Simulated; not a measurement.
# Calculated records

```xyz
3
Lattice="3.481 0.000 0.000 -1.740 3.014 0.000 0.000 0.000 36.533" Properties=species:S:1:pos:R:3 subject="The 1T-TiSe2 monolayer between two gates" method="plane-wave DFT, PBE-D3(BJ), built-in PAW (and 2 further levels or steps)" program="unnamed code" settings_of_one_run="cutoff 420 eV, 48×48×1 k-mesh, Fermi-Dirac occupations, smearing width 0.02585 eV, 1 layers, stack 1T-TiSe2 monolayer, gates two, alike, added electrons 0, PAW set soft 2, distance from the layer to a gate 4.5 Å" cost="13 runs, 16 min in all on 4 threads of Arm Neoverse V1, shared host (the runs of this entry)" notes="The program’s warnings: xc potential rough in thin density. The main runs have no spin polarisation; a magnetic state could lie lower and would change these results. Spin-orbit coupling is left out." gap_with_uncharged_gates="none" gate_voltage_at_6x1e13_holes_per_cm2="-1.94 V" fermi_level_shift_at_6x1e13_holes_per_cm2="-0.07 eV" gate_voltage_at_11x1e13_electrons_per_cm2="+3.47 V" fermi_level_shift_at_11x1e13_electrons_per_cm2="+0.11 eV" total_capacitance_near_9x1e13_electrons_per_cm2="5.12 µF/cm²"
Se    1.740    1.005   16.700
Ti    0.000    0.000   18.266
Se    0.000    2.010   19.833
```

[Logs are printed without paths, hosts, clocks, repeated set-up lines and the standing remarks that a program may print on its own settings, such as how far it seeks lower states.]

[Hosts, paths, dates, database ids (printed as entryN), source tags and the programs' standing remarks are cut or masked in the printed files.]

[Maps of the electrostatic potential energy from the program leave out the sawtooth potential of an applied field or a dipole correction, so their vacuum need not be flat; planar profiles and work functions include it.]
